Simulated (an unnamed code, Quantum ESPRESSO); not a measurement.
# 1T-IrO2, 1 layer in an electric field, part 3 of 5

How does 1T-IrO2, 1 layer respond to a gate-like field without added charge?

Quantum ESPRESSO 7.5; plane-wave DFT, PBE, GBRV ultrasoft pseudopotentials; geometry and cross-check by the unnamed code with PAW datasets.

So far. Step 3 (SCF with pw.x: no field): The run needed 12 iterations to bring the estimated error under 1e-09 Ry; the largest force on any atom, held or free, is 0.10 eV/Å. Step 4 (Electrostatic potential): The vacuum is flat to 0.1 meV/Å, so its level is well defined. Inside the slab the curve depends on the local part of the pseudopotentials; only the vacuum level has a meaning of its own.

## Step 5: Bands along a path: no field

The density is frozen and the levels are solved along a path.

Contents of f0.bands.in:

```
&control
  prefix = 'f0.bands'
  outdir = './out'
  pseudo_dir = './pseudo'
  calculation = 'bands'
  tefield = .true.
  dipfield = .true.
/
&system
  ibrav = 0
  nat = 3
  ntyp = 2
  ecutwfc = 40
  ecutrho = 200
  occupations = 'smearing'
  smearing = 'fd'
  degauss = 0.004
  edir = 3
  emaxpos = 0.97
  eopreg = 0.04
  eamp = 0.0
  nbnd = 19
/
&electrons
  conv_thr = 1e-07
  mixing_beta = 0.4
  electron_maxstep = 120
  mixing_mode = 'local-TF'
/
ATOMIC_SPECIES
  O   15.9990  o_pbe_v1.2.uspp.F.UPF
  Ir  192.2170  ir_pbe_v1.2.uspp.F.UPF
CELL_PARAMETERS angstrom
  3.14718160227111 0.00000000000000 -0.00000000000000
  -1.57359080113556 2.72553921788980 -0.00000000000000
  -0.00000000000000 -0.00000000000000 19.16083672240000
ATOMIC_POSITIONS crystal
  O   0.666666666667 0.333333333333 0.453417389723
  Ir  -0.000000000000 -0.000000000000 0.500000016795
  O   0.333333333333 0.666666666667 0.546582593483
K_POINTS crystal_b
4
  0.0000000000 0.0000000000 0.0000000000 14
  0.5000000000 0.0000000000 0.0000000000 14
  0.3333333333 0.3333333333 0.0000000000 14
  0.0000000000 0.0000000000 0.0000000000 1
```

Run with:

```
> cp -r out/f0.save out/f0.bands.save
> cp out/f0.xml out/f0.bands.xml
> OMP_NUM_THREADS=1 mpirun -n 4 pw.x -nk 4 -in f0.bands.in > f0.bands.out
```

What it wrote:

```text
[banner, memory and clock lines left out]
Program PWSCF v.7.5 starts

          URL

     Presently no symmetry can be used with electric field

     Atomic positions and unit cell read from directory:
     ./out/f0.bands.save/

     G-vector sticks info

     bravais-lattice index     =            0
     lattice parameter (alat)  =       5.9473  a.u.
     unit-cell volume          =    1109.1373 (a.u.)^3
     number of atoms/cell      =            3
     number of atomic types    =            2
     number of electrons       =        27.00
     number of Kohn-Sham states=           19
     kinetic-energy cutoff     =      40.0000  Ry
     charge density cutoff     =     200.0000  Ry
     Exchange-correlation= SLA  PW   PBE  PBE
                           (   1   4   3   4   0   0   0)

     celldm(1)=   5.947311  celldm(2)=   0.000000  celldm(3)=   0.000000
     celldm(4)=   0.000000  celldm(5)=   0.000000  celldm(6)=   0.000000

     crystal axes: (cart. coord. in units of alat)
               a(1) = (   1.000000   0.000000  -0.000000 )
               a(2) = (  -0.500000   0.866025  -0.000000 )
               a(3) = (  -0.000000  -0.000000   6.088253 )

     reciprocal axes: (cart. coord. in units 2 pi/alat)
               b(1) = (  1.000000  0.577350  0.000000 )
               b(2) = (  0.000000  1.154701  0.000000 )
               b(3) = (  0.000000  0.000000  0.164251 )

     PseudoPot. # 1 for O  read from file:
     ./pseudo/o_pbe_v1.2.uspp.F.UPF
     Pseudo is Ultrasoft + core correction, Zval =  6.0
     Generated by new atomic code, or converted to UPF format
     Using radial grid of  737 points,  5 beta functions with:
                l(1) =   0
                l(2) =   0
                l(3) =   1
                l(4) =   1
                l(5) =   2
     Q(r) pseudized with  8 coefficients,  rinner =    0.900   0.900   0.900
                                                       0.900   0.900

     PseudoPot. # 2 for Ir read from file:
     ./pseudo/ir_pbe_v1.2.uspp.F.UPF
     Pseudo is Ultrasoft + core correction, Zval = 15.0
     Generated by new atomic code, or converted to UPF format
     Using radial grid of  983 points,  7 beta functions with:
                l(1) =   0
                l(2) =   0
                l(3) =   1
                l(4) =   1
                l(5) =   1
                l(6) =   2
                l(7) =   2
     Q(r) pseudized with  8 coefficients,  rinner =    1.400   1.400   1.400
                                                       1.400   1.400

     atomic species   valence    mass     pseudopotential
     O                 6.00    15.99900     O ( 1.00)
     Ir               15.00   192.21700     Ir( 1.00)

     No symmetry found

   Cartesian axes

     site n.     atom                  positions (alat units)
         1        O      tau(   1) = (   0.5000000   0.2886751   2.7605196  )
         2        Ir     tau(   2) = (   0.0000000  -0.0000000   3.0441264  )
         3        O      tau(   3) = (  -0.0000000   0.5773503   3.3277329  )

     number of k points=    43  Fermi-Dirac smearing, width (Ry)=  0.0040
                       cart. coord. in units 2pi/alat
        k(    1) = (   0.0000000   0.0000000   0.0000000), wk =   0.0465116
        k(    2) = (   0.0357143   0.0206197   0.0000000), wk =   0.0465116
        k(    3) = (   0.0714286   0.0412393   0.0000000), wk =   0.0465116
        k(    4) = (   0.1071429   0.0618590   0.0000000), wk =   0.0465116
        k(    5) = (   0.1428571   0.0824786   0.0000000), wk =   0.0465116
        k(    6) = (   0.1785714   0.1030983   0.0000000), wk =   0.0465116
        k(    7) = (   0.2142857   0.1237179   0.0000000), wk =   0.0465116
        k(    8) = (   0.2500000   0.1443376   0.0000000), wk =   0.0465116
        k(    9) = (   0.2857143   0.1649572   0.0000000), wk =   0.0465116
        k(   10) = (   0.3214286   0.1855769   0.0000000), wk =   0.0465116
        k(   11) = (   0.3571429   0.2061965   0.0000000), wk =   0.0465116
        k(   12) = (   0.3928571   0.2268162   0.0000000), wk =   0.0465116
        k(   13) = (   0.4285714   0.2474358   0.0000000), wk =   0.0465116
        k(   14) = (   0.4642857   0.2680555   0.0000000), wk =   0.0465116
        k(   15) = (   0.5000000   0.2886751   0.0000000), wk =   0.0465116
        k(   16) = (   0.4880952   0.3092948   0.0000000), wk =   0.0465116
        k(   17) = (   0.4761905   0.3299144   0.0000000), wk =   0.0465116
        k(   18) = (   0.4642857   0.3505341   0.0000000), wk =   0.0465116
        k(   19) = (   0.4523810   0.3711537   0.0000000), wk =   0.0465116
        k(   20) = (   0.4404762   0.3917734   0.0000000), wk =   0.0465116
        k(   21) = (   0.4285714   0.4123930   0.0000000), wk =   0.0465116
        k(   22) = (   0.4166667   0.4330127   0.0000000), wk =   0.0465116
        k(   23) = (   0.4047619   0.4536324   0.0000000), wk =   0.0465116
        k(   24) = (   0.3928571   0.4742520   0.0000000), wk =   0.0465116
        k(   25) = (   0.3809524   0.4948717   0.0000000), wk =   0.0465116
        k(   26) = (   0.3690476   0.5154913   0.0000000), wk =   0.0465116
        k(   27) = (   0.3571429   0.5361110   0.0000000), wk =   0.0465116
        k(   28) = (   0.3452381   0.5567306   0.0000000), wk =   0.0465116
        k(   29) = (   0.3333333   0.5773503   0.0000000), wk =   0.0465116
        k(   30) = (   0.3095238   0.5361110   0.0000000), wk =   0.0465116
        k(   31) = (   0.2857143   0.4948717   0.0000000), wk =   0.0465116
        k(   32) = (   0.2619048   0.4536324   0.0000000), wk =   0.0465116
        k(   33) = (   0.2380952   0.4123930   0.0000000), wk =   0.0465116
        k(   34) = (   0.2142857   0.3711537   0.0000000), wk =   0.0465116
        k(   35) = (   0.1904762   0.3299144   0.0000000), wk =   0.0465116
        k(   36) = (   0.1666667   0.2886751   0.0000000), wk =   0.0465116
        k(   37) = (   0.1428571   0.2474358   0.0000000), wk =   0.0465116
        k(   38) = (   0.1190476   0.2061965   0.0000000), wk =   0.0465116
        k(   39) = (   0.0952381   0.1649572   0.0000000), wk =   0.0465116
        k(   40) = (   0.0714286   0.1237179   0.0000000), wk =   0.0465116
        k(   41) = (   0.0476190   0.0824786   0.0000000), wk =   0.0465116
        k(   42) = (   0.0238095   0.0412393   0.0000000), wk =   0.0465116
        k(   43) = (   0.0000000   0.0000000   0.0000000), wk =   0.0465116

     Dense  grid:    53149 G-vectors     FFT dimensions: (  27,  27, 180)

     Smooth grid:    37735 G-vectors     FFT dimensions: (  24,  24, 150)

     The potential is recalculated from file :
     ./out/f0.bands.save/charge-density

[...]
k = 0.3571 0.2062 0.0000 (  4724 PWs)   bands (ev):

   -52.2068 -52.1068 -51.8375 -21.7760 -21.1477  -9.9549  -9.1560  -8.3719
    -7.0541  -6.8154  -5.2928  -3.2734  -3.1660  -2.9376   0.0348   1.3695
     5.2954   5.5679   6.1672

          k = 0.3929 0.2268 0.0000 (  4720 PWs)   bands (ev):

   -52.2192 -52.1097 -51.8357 -21.7147 -21.1432 -10.1460  -9.0655  -8.1310
    -6.9370  -6.7921  -5.3600  -3.3628  -3.3163  -3.0356   0.0575   1.3944
     5.7655   5.9819   6.6904

          k = 0.4286 0.2474 0.0000 (  4728 PWs)   bands (ev):

   -52.2286 -52.1119 -51.8342 -21.6895 -21.1161 -10.3019  -9.0054  -7.8713
    -6.9077  -6.7495  -5.3852  -3.5477  -3.4547  -3.0411   0.0979   1.4221
     6.2239   6.4148   7.2456

          k = 0.4643 0.2681 0.0000 (  4730 PWs)   bands (ev):

   -52.2345 -52.1132 -51.8334 -21.6832 -21.0884 -10.4022  -8.9720  -7.6314
    -6.9752  -6.7104  -5.3637  -3.7314  -3.5234  -3.0381   0.1328   1.4431
     6.6235   6.8495   7.6730

          k = 0.5000 0.2887 0.0000 (  4740 PWs)   bands (ev):

   -52.2364 -52.1137 -51.8331 -21.6827 -21.0772 -10.4367  -8.9614  -7.5099
    -7.0419  -6.6947  -5.3447  -3.8029  -3.5490  -3.0367   0.1463   1.4509
     6.8128   7.1828   7.4005

          k = 0.4881 0.3093 0.0000 (  4750 PWs)   bands (ev):

   -52.2361 -52.1143 -51.8330 -21.6795 -21.0794 -10.4280  -8.9637  -7.5026
    -7.0517  -6.7078  -5.3518  -3.8070  -3.5392  -3.0206   0.1465   1.4373
     6.8287   7.1931   7.4068

          k = 0.4762 0.3299 0.0000 (  4748 PWs)   bands (ev):

   -52.2353 -52.1160 -51.8329 -21.6702 -21.0858 -10.4019  -8.9704  -7.4809
    -7.0859  -6.7402  -5.3725  -3.8193  -3.5101  -2.9746   0.1472   1.3981
     6.8743   7.2251   7.4255

          k = 0.4643 0.3505 0.0000 (  4762 PWs)   bands (ev):

   -52.2338 -52.1187 -51.8328 -21.6549 -21.0963 -10.3587  -8.9808  -7.4459
    -7.1561  -6.7750  -5.4056  -3.8397  -3.4636  -2.9043   0.1490   1.3359
     6.9437   7.2813   7.4560

          k = 0.4524 0.3712 0.0000 (  4738 PWs)   bands (ev):

   -52.2318 -52.1225 -51.8326 -21.6341 -21.1106 -10.2988  -8.9939  -7.3989
    -7.2691  -6.7979  -5.4491  -3.8678  -3.4021  -2.8177   0.1525   1.2555
     7.0281   7.3656   7.4976

          k = 0.4405 0.3918 0.0000 (  4752 PWs)   bands (ev):

   -52.2293 -52.1273 -51.8323 -21.6084 -21.1282 -10.2227  -9.0088  -7.4193
    -7.3419  -6.8069  -5.5011  -3.9029  -3.3285  -2.7241   0.1584   1.1615
     7.1191   7.4805   7.5489

          k = 0.4286 0.4124 0.0000 (  4790 PWs)   bands (ev):

   -52.2263 -52.1328 -51.8321 -21.5788 -21.1486 -10.1313  -9.0244  -7.5950
    -7.2765  -6.8063  -5.5599  -3.9436  -3.2457  -2.6320   0.1678   1.0594
     7.2125   7.6081   7.6236

          k = 0.4167 0.4330 0.0000 (  4776 PWs)   bands (ev):

   -52.2227 -52.1390 -51.8317 -21.5459 -21.1712 -10.0257  -9.0397  -7.7860
    -7.2047  -6.8002  -5.6238  -3.9881  -3.1560  -2.5491   0.1819   0.9547
     7.3084   7.6730   7.7884

          k = 0.4048 0.4536 0.0000 (  4784 PWs)   bands (ev):

   -52.2188 -52.1457 -51.8314 -21.5111 -21.1953  -9.9071  -9.0541  -7.9844
    -7.1284  -6.7914  -5.6916  -4.0347  -3.0623  -2.4816   0.2013   0.8513
     7.4080   7.7410   7.9670

          k = 0.3929 0.4743 0.0000 (  4782 PWs)   bands (ev):

   -52.2144 -52.1528 -51.8311 -21.4754 -21.2202  -9.7774  -9.0668  -8.1839
    -7.0497  -6.7819  -5.7617  -4.0811  -2.9669  -2.4341   0.2264   0.7533
     7.5117   7.8089   8.1520

          k = 0.3810 0.4949 0.0000 (  4784 PWs)   bands (ev):

   -52.2096 -52.1601 -51.8308 -21.4401 -21.2452  -9.6388  -9.0776  -8.3795
    -6.9713  -6.7733  -5.8322  -4.1248  -2.8719  -2.4093   0.2571   0.6634
     7.6184   7.8732   8.1760

          k = 0.3690 0.5155 0.0000 (  4784 PWs)   bands (ev):

   -52.2044 -52.1674 -51.8306 -21.4067 -21.2695  -9.4941  -9.0860  -8.5671
    -6.8965  -6.7667  -5.9001  -4.1634  -2.7795  -2.4083   0.2925   0.5839
     7.7246   7.9302   8.1846

          k = 0.3571 0.5361 0.0000 (  4782 PWs)   bands (ev):

   -52.1990 -52.1745 -51.8304 -21.3765 -21.2924  -9.3468  -9.0919  -8.7431
    -6.8311  -6.7628  -5.9601  -4.1940  -2.6915  -2.4305   0.3314   0.5157
     7.8234   7.9757   8.1958

          k = 0.3452 0.5567 0.0000 (  4776 PWs)   bands (ev):

   -52.1934 -52.1813 -51.8302 -21.3508 -21.3132  -9.2024  -9.0952  -8.9031
    -6.7833  -6.7618  -6.0037  -4.2142  -2.6096  -2.4739   0.3723   0.4591
     7.9010   8.0060   8.2078

          k = 0.3333 0.5774 0.0000 (  4764 PWs)   bands (ev):

   -52.1875 -52.1875 -51.8302 -21.3312 -21.3311  -9.0959  -9.0959  -9.0144
    -6.7635  -6.7634  -6.0204  -4.2215  -2.5356  -2.5356   0.4134   0.4134
     7.9337   8.0175   8.2141

          k = 0.3095 0.5361 0.0000 (  4788 PWs)   bands (ev):

   -52.1979 -52.1754 -51.8304 -21.3562 -21.3142  -9.2946  -9.0908  -8.8071
    -6.8269  -6.7716  -5.9510  -4.1885  -2.6985  -2.4162   0.3488   0.4909
     7.7612   7.9231   8.1763

          k = 0.2857 0.4949 0.0000 (  4784 PWs)   bands (ev):

   -52.2045 -52.1630 -51.8311 -21.3635 -21.3337  -9.4446  -9.0808  -8.6504
    -6.9834  -6.7816  -5.7811  -4.0815  -2.8851  -2.3410   0.3075   0.5585
     7.3142   7.4899   8.1328

          k = 0.2619 0.4536 0.0000 (  4768 PWs)   bands (ev):

   -52.2067 -52.1506 -51.8323 -21.3939 -21.3501  -9.5076  -9.0760  -8.6020
    -7.1603  -6.8016  -5.5710  -3.8963  -3.0592  -2.3141   0.2742   0.6182
     6.7781   6.8814   7.7123

          k = 0.2381 0.4124 0.0000 (  4752 PWs)   bands (ev):

   -52.2040 -52.1387 -51.8341 -21.4947 -21.3145  -9.4904  -9.0931  -8.6482
    -7.3053  -6.8560  -5.3579  -3.6545  -3.1806  -2.3366   0.2425   0.6790
     6.2446   6.2494   7.0326

          k = 0.2143 0.3712 0.0000 (  4750 PWs)   bands (ev):

   -52.1965 -52.1275 -51.8363 -21.6316 -21.2571  -9.4207  -9.1523  -8.7408
    -7.3786  -6.9598  -5.1693  -3.4861  -3.1349  -2.4078   0.2203   0.7535
     5.6348   5.7426   6.3948

          k = 0.1905 0.3299 0.0000 (  4738 PWs)   bands (ev):

   -52.1848 -52.1171 -51.8390 -21.7965 -21.1795  -9.3742  -9.2642  -8.7931
    -7.3569  -7.0952  -5.0293  -3.5000  -2.8594  -2.5258   0.2295   0.8539
     5.0497   5.2798   5.8108

          k = 0.1667 0.2887 0.0000 (  4732 PWs)   bands (ev):

   -52.1695 -52.1078 -51.8420 -21.9788 -21.0853  -9.4459  -9.4202  -8.7263
    -7.2406  -7.2102  -4.9569  -3.5540  -2.6882  -2.5533   0.2967   0.9875
     4.4971   4.8584   5.2846

          k = 0.1429 0.2474 0.0000 (  4712 PWs)   bands (ev):

   -52.1519 -52.0996 -51.8451 -22.1668 -20.9797  -9.6030  -9.5998  -8.6243
    -7.2218  -7.0454  -4.9585  -3.6198  -2.8920  -2.2937   0.4409   1.1516
     3.9776   4.4802   4.8208

          k = 0.1190 0.2062 0.0000 (  4708 PWs)   bands (ev):

   -52.1335 -52.0927 -51.8481 -22.3488 -20.8695  -9.7821  -9.7812  -8.6029
    -7.0585  -6.7899  -5.0242  -3.7027  -3.1336  -2.1060   0.6640   1.3332
     3.4955   4.1474   4.4242

          k = 0.0952 0.1650 0.0000 (  4690 PWs)   bands (ev):

   -52.1156 -52.0870 -51.8510 -22.5139 -20.7625  -9.9509  -9.9501  -8.6659
    -6.7382  -6.4911  -5.1306  -3.8105  -3.4076  -1.9951   0.9490   1.5129
     3.0626   3.8622   4.0986

          k = 0.0714 0.1237 0.0000 (  4696 PWs)   bands (ev):

   -52.0999 -52.0826 -51.8534 -22.6526 -20.6672 -10.0943 -10.0941  -8.7590
    -6.3345  -6.1660  -5.2494  -3.9508  -3.7060  -1.9518   1.2645   1.6707
     2.6985   3.6258   3.8458

          k = 0.0476 0.0825 0.0000 (  4680 PWs)   bands (ev):

   -52.0876 -52.0795 -51.8552 -22.7574 -20.5918 -10.2034 -10.2033  -8.8430
    -5.9154  -5.8365  -5.3537  -4.1266  -4.0128  -1.9549   1.5667   1.7908
     2.4246   3.4398   3.6659

          k = 0.0238 0.0412 0.0000 (  4666 PWs)   bands (ev):

   -52.0797 -52.0777 -51.8564 -22.8225 -20.5434 -10.2715 -10.2714  -8.8987
    -5.5547  -5.5506  -5.4194  -4.3170  -4.2885  -1.9750   1.7971   1.8633
     2.2576   3.3118   3.5585

          k = 0.0000 0.0000 0.0000 (  4675 PWs)   bands (ev):

   -52.0770 -52.0770 -51.8568 -22.8446 -20.5267 -10.2946 -10.2946  -8.9180
    -5.4676  -5.3909  -5.3909  -4.4198  -4.4198  -1.9854   1.8862   1.8862
     2.2027   3.2636   3.5227

     XML data file, pseudopotentials, collected wavefunctions

[key lines of the parts left out:]
Dipole field          0.0000 Ry au,
```

Band numbers count within the set of bands kept for display. The electronic bands at the labelled points (eV, zero at the Fermi level; # counts the bands kept):

```tsv
point	#5	#6	#7	#8	#9	#10	#11	#12
Γ	-2.90	-2.90	-1.93	-1.93	0.50	4.37	4.37	4.69
halfway	-4.15	-2.68	-0.83	-0.75	0.22	2.78	3.90	6.44
M	-4.21	-2.86	-1.32	-1.06	-0.55	2.63	3.94	9.30
halfway	-4.31	-3.14	-1.50	-0.67	-0.06	2.67	3.44	9.80
K	-4.28	-3.53	-1.73	-0.05	-0.05	2.90	2.90	10.42
halfway	-4.72	-2.47	-1.07	-0.20	-0.07	2.78	3.47	6.98
Γ	-2.90	-2.90	-1.93	-1.93	0.50	4.37	4.37	4.69
```

## Step 6: SCF with pw.x: field 0.1 V/Å

eamp is the field in Hartree atomic units (1 a.u. = 51.42 V/Å). With dipfield on, it is the field in the vacuum beside an isolated sheet. The run starts from the density of the one before.

Contents of f1.in:

```
&control
  prefix = 'f1'
  outdir = './out'
  pseudo_dir = './pseudo'
  calculation = 'scf'
  tprnfor = .true.
  tefield = .true.
  dipfield = .true.
/
&system
  ibrav = 0
  nat = 3
  ntyp = 2
  ecutwfc = 40
  ecutrho = 200
  occupations = 'smearing'
  smearing = 'fd'
  degauss = 0.004
  edir = 3
  emaxpos = 0.97
  eopreg = 0.04
  eamp = 0.00194469
/
&electrons
  conv_thr = 1e-09
  mixing_beta = 0.4
  electron_maxstep = 120
  mixing_mode = 'plain'
  startingpot = 'file'
/
ATOMIC_SPECIES
  O   15.9990  o_pbe_v1.2.uspp.F.UPF
  Ir  192.2170  ir_pbe_v1.2.uspp.F.UPF
CELL_PARAMETERS angstrom
  3.14718160227111 0.00000000000000 -0.00000000000000
  -1.57359080113556 2.72553921788980 -0.00000000000000
  -0.00000000000000 -0.00000000000000 19.16083672240000
ATOMIC_POSITIONS crystal
  O   0.666666666667 0.333333333333 0.453417389723
  Ir  -0.000000000000 -0.000000000000 0.500000016795
  O   0.333333333333 0.666666666667 0.546582593483
K_POINTS automatic
  12 12 1 0 0 0
```

Run with:

```
> cp -r out/f0.save out/f1.save
> OMP_NUM_THREADS=1 mpirun -n 4 pw.x -nk 4 -in f1.in > f1.out
```

What it wrote:

```text
[banner, memory and clock lines left out]
Program PWSCF v.7.5 starts
[...]
number of electrons       =        27.00
     number of Kohn-Sham states=           18
     kinetic-energy cutoff     =      40.0000  Ry
     charge density cutoff     =     200.0000  Ry
[...]
number of k points=    74  Fermi-Dirac smearing, width (Ry)=  0.0040
[...]
Dense  grid:    53149 G-vectors     FFT dimensions: (  27,  27, 180)
[...]
The initial density is read from file :
[...]
negative rho (up, down):  3.146E-01 0.000E+00
[...]
Starting wfcs are   20 randomized atomic wfcs
[...]
negative rho (up, down):  3.146E-01 0.000E+00
[...]
estimated scf accuracy    <       0.00209542 Ry
[...]
negative rho (up, down):  3.146E-01 0.000E+00
[...]
estimated scf accuracy    <       0.01243410 Ry
[...]
negative rho (up, down):  3.146E-01 0.000E+00
[...]
estimated scf accuracy    <       0.00000294 Ry
[...]
negative rho (up, down):  3.146E-01 0.000E+00
[...]
estimated scf accuracy    <       0.00000107 Ry
[...]
negative rho (up, down):  3.146E-01 0.000E+00
[...]
estimated scf accuracy    <       0.00000014 Ry
[...]
negative rho (up, down):  3.146E-01 0.000E+00
[...]
estimated scf accuracy    <       0.00000002 Ry
[...]
negative rho (up, down):  3.146E-01 0.000E+00
[...]
Computed dipole along edir(3) :
        Dipole                0.0262 Ry au,          0.0667 Debye
        Dipole field          0.0003 Ry au,
        E field amplitude [Ha a.u.]:  1.9447E-03
        Potential amp.        0.1145 Ry
        Total length         34.7604 bohr
[...]
the Fermi energy is    -2.4707 ev
!    total energy              =    -246.20762233 Ry
     estimated scf accuracy    <          9.8E-10 Ry
     smearing contrib. (-TS)   =      -0.00213728 Ry
     internal energy E=F+TS    =    -246.20548505 Ry
[...]
one-electron contribution =   -1386.05435388 Ry
     hartree contribution      =     696.19304006 Ry
     xc contribution           =     -64.76567686 Ry
     ewald contribution        =     508.42159990 Ry
     electric field correction =      -0.00009426 Ry
     convergence has been achieved in   7 iterations
     negative rho (up, down):  3.146E-01 0.000E+00
[...]
Total force =     0.006079     Total SCF correction =     0.000144
[...]
```

This step gave:

| Property | Result |
| --- | --- |
| free energy | -3349.8254 eV |
| energy at zero smearing | -3349.8108 eV |
| Fermi energy | -2.471 eV |
| dipole along the normal | 0.01389 e·Å |

The dipole goes from 0.0000 to 0.0139 e Å, 0.1387 e Å per V/Å.

## Step 7: Potential by pp.x

Contents of f1.pot.in:

```
&inputpp
  prefix = 'f1'
  outdir = './out'
  filplot = 'f1.pot.dat'
  plot_num = 11
/
```

Run with:

```
> OMP_NUM_THREADS=1 mpirun -n 4 pp.x -in f1.pot.in > f1.pot.out
```

Read from the output:

| Quantity | Value |
| --- | --- |
| slope of the potential above | 0.1000 eV/Å |
| upper vacuum line continued to the top atoms, over the Fermi level | 6.290 eV |
| slope of the potential below | 0.09999 eV/Å |
| lower vacuum line continued to the bottom atoms, over the Fermi level | 6.405 eV |

The slope in the vacuum is 0.100 eV/Å for an applied 0.10 V/Å, as it should be.

(Part 3 of 5 ends here.)

[Logs are printed without paths, hosts, clocks, repeated set-up lines and the standing remarks that a program may print on its own settings, such as how far it seeks lower states.]

[Hosts, paths, dates, database ids (printed as entryN), source tags and the programs' standing remarks are cut or masked in the printed files.]

[Maps of the electrostatic potential energy from the unnamed code leave out the sawtooth potential of an applied field or a dipole correction, so their vacuum need not be flat; planar profiles and work functions include it.]
